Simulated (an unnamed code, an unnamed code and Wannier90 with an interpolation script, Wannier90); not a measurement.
**G0W0 band structure of KMgH3 (Pm-3m)**

G0W0 gives levels on a mesh alone; what do the bands of KMgH3 (Pm-3m) look like between the points?

Program: the unnamed code. Level of theory: LDA, Wannier functions and G0W0, plane waves, PAW. Results are calculated unless marked as measured.

### Step 1. The structure

It takes space group Pm-3m (No. 221, cubic). Conventional cell: a = 4.025 Å, b = 4.025 Å, c = 4.025 Å, α = 90.00°, β = 90.00°, γ = 90.00°. K has 12 H at 2.85 Å nearest. Nearest to Mg lie 6 H at 2.01 Å. Nearest to H lie 2 Mg at 2.01 Å and 8 H at 2.85 Å and 4 K at 2.85 Å. Farther neighbours are not listed.

As a file:

```cif
data_structure
_symmetry_space_group_name_H-M 'P 1'
_symmetry_Int_Tables_number 1
_cell_length_a 4.0250
_cell_length_b 4.0250
_cell_length_c 4.0250
_cell_angle_alpha 90.000
_cell_angle_beta 90.000
_cell_angle_gamma 90.000
_cell_volume 65.21
loop_
_atom_site_label
_atom_site_type_symbol
_atom_site_fract_x
_atom_site_fract_y
_atom_site_fract_z
_atom_site_occupancy
K1 K 0.00000 0.00000 0.00000 1
Mg2 Mg 0.50000 0.50000 0.50000 1
H3 H 0.00000 0.50000 0.50000 1
H4 H 0.50000 0.00000 0.50000 1
H5 H 0.50000 0.50000 0.00000 1
```

The cell and positions come from the Crystallography Open Database and are kept as given unless a step says otherwise. The default PAW set here is soft_2. Its files were made with PBE.

### Step 2. LDA bands

The cheap functional maps the bands first; the places of the edges decide which points the dearer methods must see.

This step: DFT, LDA, plane waves, PAW.

input.yaml

```yaml
crystal:
  lattice:
    - [4.025, 0.0, 0.0]
    - [0.0, 4.025, 0.0]
    - [0.0, 0.0, 4.025]
  atoms:
    - { symbol: K, position: [0.0, 0.0, 0.0] }
    - { symbol: Mg, position: [0.5, 0.5, 0.5] }
    - { symbol: H, position: [0.0, 0.5, 0.5] }
    - { symbol: H, position: [0.5, 0.0, 0.5] }
    - { symbol: H, position: [0.5, 0.5, 0.0] }
kpoints:
  mp_grid: { grid: [4, 4, 4] }
  band_path:
    path:
      - [[0.0, 0.0, 0.0], [0.0, 0.5, 0.0], [0.5, 0.5, 0.0], [0.0, 0.0, 0.0], [0.5, 0.5, 0.5], [0.0, 0.5, 0.0]]
      - [[0.5, 0.5, 0.5], [0.5, 0.5, 0.0]]
    npoints: 10
hamiltonian:
  xc: lda
scf:
  occupations: { method: fermi_dirac, width: 0.02 }
  n_extra_bands: 34
output:
  eigenvalues: true
  forces: true
  stress: true
  fatbands: true
  write_density: true
  write_potential: true
  elf: true
  volumetric_format: npy
```

Run with:

```console
$ dft run input.yaml --threads 4 --pin off --max-ram 18432MiB --backend cpu --events-out ev --progress --plain --runs-dir out
```

Numbers of over 12 decimals in the logs are rounded to 6 here.

The program printed:

```text
scf.n_extra_bands = 34 over 11 filled bands (N_el = 22.0): the run solves 45 bands
Engine: dft, aarch64-unknown-linux-gnu
Pseudopotentials: kind: paw
Pseudopotential: K, paw, valence charge 9, recommended cutoff 420 eV (normal), K.paw
Pseudopotential: Mg, paw, valence charge 10, recommended cutoff 420 eV (normal), Mg.paw
Pseudopotential: H, paw, valence charge 1, recommended cutoff 420 eV (normal), H.paw
Functional definition: SPW92
  exchange = slater_x
  correlation = pw_c
Crystal: 5 atoms, lattice volume = 65.208 Å³
Basis set: ecut = 420 eV, 1309 PW (Γ)
Bands: 45, of which v1, the nominal top of the filled ones, is band 11 counted from 1 (10 counted from 0)
Symmetry: 48 space group operations
Space group: Pm-3m (ITA 221), of the structure as read, at distance tolerance 4.0e-5 Å
k-points: 10 of 64
Non-local potential: K, projectors of the file, l = 0: 3, l = 1: 2, l = 2: 2
Non-local potential: Mg, projectors of the file, l = 0: 3, l = 1: 2, l = 2: 1
Non-local potential: H, projectors of the file, l = 0: 2, l = 1: 1
PAW form: soft (Blöchl's): semilocal exchange-correlation on the pseudo side does not see the compensation charge
PAW frozen core: K, regenerated for the run's functional, and the local potential with it (the file was generated under x = pbe(κ = 0.804, μ = 0.219515), c = pbe(β = 0.066725))
PAW frozen core: Mg, regenerated for the run's functional, and the local potential with it (the file was generated under x = pbe(κ = 0.804, μ = 0.219515), c = pbe(β = 0.066725))
PAW one-centre angular grid: K, 110 points (default); XC on 64 Gauss nodes
PAW one-centre angular grid: Mg, 110 points (default); XC on 64 Gauss nodes
PAW one-centre angular grid: H, 110 points (default); XC on 64 Gauss nodes
Initial density: superposition of atomic densities (neutral atoms: chi_scale 0, normalization atom), corrected by the library's trained network
Initial wavefunctions: pseudopotential atomic-orbital guess
Functional: x = slater, c = lda
SCF iter   1: F=—  HF=-3446.311933 eV  |F-HF|=—  |Δ(HF+E_count)|=         —  Δρ=1.14e-2  dr2=6.09e-2  ethr=1.77e-3  ⟨swp⟩=5.4  Hψ=2095  notcnv=0  defer=137
preconditioner: auto → Resta (q_TF=auto, 2.276 Å⁻¹)  ε∞=1.4  [insulator: Δε(μ)=1.909 eV  Ē_g=25.642 eV  σ=0.020 eV  W_gap=1.00  n_scr=18 (ndim 8)  ℏωp=15.9 eV  f_vac=0.000  D(μ)=0.00/eV (n_scr^D=0)  ε∞_Penn≈1.4]
SCF iter   2: F=—  HF=-3446.288555 eV  |F-HF|=—  |Δ(HF+E_count)|=   2.34e-2  Δρ=4.49e-3  dr2=9.77e-3  ethr=2.77e-4  ⟨swp⟩=1.4  Hψ=537  notcnv=0  defer=221
SCF iter   3: F=—  HF=-3446.284761 eV  |F-HF|=—  |Δ(HF+E_count)|=   3.79e-3  Δρ=3.98e-4  dr2=5.63e-5  ethr=4.44e-5  ⟨swp⟩=2.0  Hψ=271  notcnv=0  defer=277
SCF iter   4: F=—  HF=-3446.284726 eV  |F-HF|=—  |Δ(HF+E_count)|=   3.41e-5  Δρ=9.77e-5  dr2=4.25e-6  ethr=2.56e-7  ⟨swp⟩=2.1  Hψ=243  notcnv=0  defer=277
SCF iter   5: F=—  HF=-3446.284726 eV  |F-HF|=—  |Δ(HF+E_count)|=   8.66e-7  Δρ=2.09e-5  dr2=3.38e-7  ethr=1.93e-8  ⟨swp⟩=2.0  Hψ=223  notcnv=0  defer=277
SCF iter   6: F=-3446.284725 eV  HF=-3446.284725 eV  |F-HF|=7.92e-9  |Δ(HF+E_count)|=   6.21e-8  Δρ=4.43e-6  dr2=1.79e-8  ethr=4.55e-10  ⟨swp⟩=14.6  Hψ=3032  notcnv=0
SCF 1 converged in 6 iterations: F = -3446.284725 eV  dr2 = 1.79e-8
[...]
NSCF: frozen V_eff on 62 k-points
SCF converged after 6 iterations
Free energy (F): -3446.284725 eV
Harris-Foulkes:  -3446.284725 eV  (|F-HF|=7.92e-9)
Internal energy: -3446.284725 eV  (E = F + TS)
E sigma→0 (E₀):  -3446.284725 eV
Fermi energy:    4.014405 eV
--- Per-component energies (eV) ---
  E_band       = -474.808425
  E_kinetic    = 369.130277
  E_local      = -2262.697926  (includes V_loc(G=0)·N_el)
  E_nonlocal   = 115.226899
  E_hartree    = 799.844337
  E_xc         = -188.213347
  E_vxc        = -235.487978  (∫ρ·V_xc dr)
  E_paw        = -1015.103409  (= ΣΔE_a)
  E_vpaw       = -60.665505  (= ΣTr[D̂ρ^β])
  E_aug_tail   = -0.003154  (compensation charges beyond the density's cutoff)
  E_ewald      = -1264.876380
  E_core_change = 0.407979  (= ΣΔE_core)
  E_smearing   = -0.000000  (= −TS)
  E_closure    = -0.000000  (closes the sum)
  Σ components = -3446.284725   (vs F -3446.284725, Δ=0.00e0)
--- Forces (eV/Å), atoms counted from 1 ---
  atom   1  K     -0.00000000     0.00000000    -0.00000000
  atom   2  Mg     0.00000000    -0.00000000    -0.00000000
  atom   3  H      0.00000000     0.00000000    -0.00000000
  atom   4  H      0.00000000     0.00000000    -0.00000000
  atom   5  H      0.00000000     0.00000000    -0.00000000
  max |Σ_I F_I| component: 4.24e-29 eV/Å
--- Stress (GPa, compression-positive) ---
       -2.940707       0.000000       0.000000
        0.000000      -2.940707       0.000000
        0.000000       0.000000      -2.940707
  P = ⅓ Tr σ = -2.9407 GPa (-29.407 kbar)
--- Band table (eV; the first three rows and the last of 10) ---
  k-point 0: bands = [... 7 lower, -9.4533, -2.6505, 2.4811, 2.4811, 8.4659, 8.4659, 8.4659, 10.8138, ... 30 higher]
  k-point 1: bands = [... 7 lower, -9.4425, -2.0673, 1.5448, 2.7072, 8.2559, 8.2559, 8.9245, 9.5187, ... 30 higher]
  k-point 2: bands = [... 7 lower, -9.4316, -0.9548, 0.1004, 2.9751, 8.0348, 8.0348, 8.5165, 10.2955, ... 30 higher]
  k-point 9: bands = [... 7 lower, -9.5976, 0.8150, 0.8150, 0.8150, 5.0318, 8.3310, 8.3310, 8.3310, ... 30 higher]
```

It took 2.2 s on 4 threads of Arm Neoverse V1, shared host; peak memory 0.36 GiB; 7.8 s of CPU time.

Reading the cycles: dr2 is the Hartree energy of the density residual (eV), the measure of convergence; HF is the Harris–Foulkes estimate of the energy, which meets the free energy F at convergence.

This step gave:

```
pressure             : -2.941 GPa
filled bands         : 11
gap                  : 2.057 eV
valence top at       : X
conduction bottom at : R
least direct gap     : 4.217 eV
```

The gap is indirect, with the least direct gap 2.16 eV higher.

Electronic bands along the path, in eV, zero at the top of the highest nominally filled band:

```
    point  band 8  band 9  band 10  band 11  band 12  band 13  band 14  band 15
        Γ  -12.43   -5.63    -0.49    -0.49     5.49     5.49     5.49     7.84
  halfway  -12.42   -5.04    -1.43    -0.27     5.28     5.28     5.95     6.54
        X  -12.41   -3.93    -2.87     0.00     5.06     5.06     5.54     7.32
  halfway  -12.40   -3.62    -2.47    -0.92     4.49     5.54     5.57     7.13
        M  -12.39   -3.02    -1.99    -1.99     3.26     6.01     6.59     6.59
  halfway  -12.41   -4.54    -1.39    -0.97     4.70     5.46     5.61     7.43
        Γ  -12.43   -5.63    -0.49    -0.49     5.49     5.49     5.49     7.84
  halfway  -12.51   -4.10    -1.36    -1.36     3.43     5.97     5.97     7.16
        R  -12.57   -2.16    -2.16    -2.16     2.06     5.36     5.36     5.36
  halfway  -12.49   -3.29    -2.28    -1.33     3.94     4.82     5.30     6.78
        X  -12.41   -3.93    -2.87     0.00     5.06     5.06     5.54     7.32
jump to R  -12.57   -2.16    -2.16    -2.16     2.06     5.36     5.36     5.36
  halfway  -12.48   -2.65    -2.07    -2.07     3.51     4.12     5.82     5.82
        M  -12.39   -3.02    -1.99    -1.99     3.26     6.01     6.59     6.59
```

The electronic bands as a text plot (rows in eV, shown from -8.0 to 7.9 only):

```
    7.6 |++     + ++++ ++    ++++++++  +            ++   +      +
    7.0 |  +   + ++++++ +++++  +     ++ +           ++  +
    6.3 |   +++      +++++    +++   +++++++        +  ++      +++
    5.6 |++++ ++++ ++++  +++++++++++     +++++++++++++++++++++  +
    5.0 |   ++++++++         ++++  ++      +++  ++++++ +++++   +
    4.3 |           +     +++        ++              ++     +++
    3.6 |            ++ ++             ++          ++        ++++
    3.0 |              +                 ++++     +         +
    2.3 |                                    +++++        ++
    1.6 |
    1.0 |
    0.3 |      **                                        *
   -0.4 |******  ***           ******                 ***
   -1.0 |  *        *      ******    ***            **
   -1.7 |   **       *********          *****     **           **
   -2.4 |     *    ****                     ***********   *****
   -3.0 |      ****  ****                  *      ***  ***    ***
   -3.7 |       *****    **              **          *****
   -4.3 |     **           ***         **
   -5.0 |   **                **    ***
   -5.7 |***                    ****
   -6.3 |
   -7.0 |
   -7.7 |
         Γ      X      M          Γ            R        X|R     M
```

ELF in the ac plane at fractional y = 0.500, with atoms of Mg and H within 0.2 Å of it. It is the smooth field of the valence electrons, not physical close to the nuclei.

Ten even steps from '0' (0.13 × 1e-1) to '9' (9.99 × 1e-1), each cell a mean:
```
00149999997300
00027999995100
32113566652113
87421111111257
99830022101599
99940233311699
99940332321699
99940333321699
99840133201599
99620000001379
54112444432124
10016899984101
00049999997200
00159999998300
```
Columns run along a (4.0 Å), rows up along c (4.0 Å). Atoms in or near the plane, at fractional coordinates: Mg at (0.50, 0.50), H at (0.00, 0.50), H at (0.50, 0.00).

Electrostatic potential energy in the ac plane at fractional y = 0.500, with atoms of Mg and H within 0.2 Å of it. With pseudopotentials it is smooth inside the atoms' cores, unlike the true potential.

Ten even steps from '0' (-58 eV) to '9' (7 eV), each cell a mean:
```
99999965899999
99999998999999
99999999999999
99999888899999
99998754679999
78998510268998
26997300048985
47997400158996
99998743578999
99999877889999
99999999999999
99999999999999
99999976899999
99999942799999
```
Columns run along a (4.0 Å; values clipped at the 3rd and 97th percentile), rows up along c (4.0 Å). Atoms in or near the plane, at fractional coordinates: Mg at (0.50, 0.50), H at (0.00, 0.50), H at (0.50, 0.00).

### Step 3. Overlaps and projections on 8×8×8

This step: overlaps and projections of LDA states for Wannier90, plane waves, PAW.

input.yaml, the sections that differ from step 2:

```yaml
kpoints:
  mp_grid: { grid: [4, 4, 4] }
scf:
  occupations: { method: fixed }
  n_extra_bands: 34
output:
  wannier:
    kmesh: [8, 8, 8]
    projections:
      - { species: H, l: s, shell: 1 }
      - { species: K, l: s, shell: 4 }
      - { species: Mg, l: s, shell: 3 }
    minimise: false
    seedname: w
    disentanglement: { window: [-2.8, 28.93], frozen_window: [-2.8, 6.93] }
# crystal, hamiltonian: as in step 2
```

The program printed:

```text
[...]
Crystal: 5 atoms, lattice volume = 65.208 Å³
Basis set: ecut = 420 eV, 1309 PW (Γ)
Bands: 45, of which v1, the nominal top of the filled ones, is band 11 counted from 1 (10 counted from 0)
Symmetry: 48 space group operations
[...]
k-points: 10 of 64
[...]
--- Band table (eV; the first three rows and the last of 10) ---
  k-point 0: bands = [... 7 lower, -9.4532, -2.6506, 2.4810, 2.4810, 8.4659, 8.4659, 8.4659, 10.8138, ... 30 higher]
  k-point 1: bands = [... 7 lower, -9.4424, -2.0673, 1.5448, 2.7071, 8.2559, 8.2559, 8.9244, 9.5187, ... 30 higher]
  k-point 2: bands = [... 7 lower, -9.4315, -0.9549, 0.1003, 2.9750, 8.0348, 8.0348, 8.5165, 10.2954, ... 30 higher]
  k-point 9: bands = [... 7 lower, -9.5975, 0.8149, 0.8149, 0.8149, 5.0317, 8.3310, 8.3310, 8.3310, ... 30 higher]
[key lines of the parts left out:]
SCF converged after 6 iterations
Free energy (F): -3446.284725 eV
Fermi energy:    2.974985 eV
```

It took 12 s on 4 threads; peak memory 1.2 GiB.

(Part 1 of 3 ends here.)

[Paths, hosts, dates, memory and timing lines, banners, echoed tables and standing remarks are left out of the program output.]

[Logs are printed without paths, hosts, clocks, repeated set-up lines and the standing remarks that a program may print on its own settings, such as how far it seeks lower states.]

[Runs of the session that timed out or met a known fault of the program may be left out.]

[Hosts, paths, dates, database ids (printed as entryN), source tags and the programs' standing remarks are cut or masked in the printed files.]
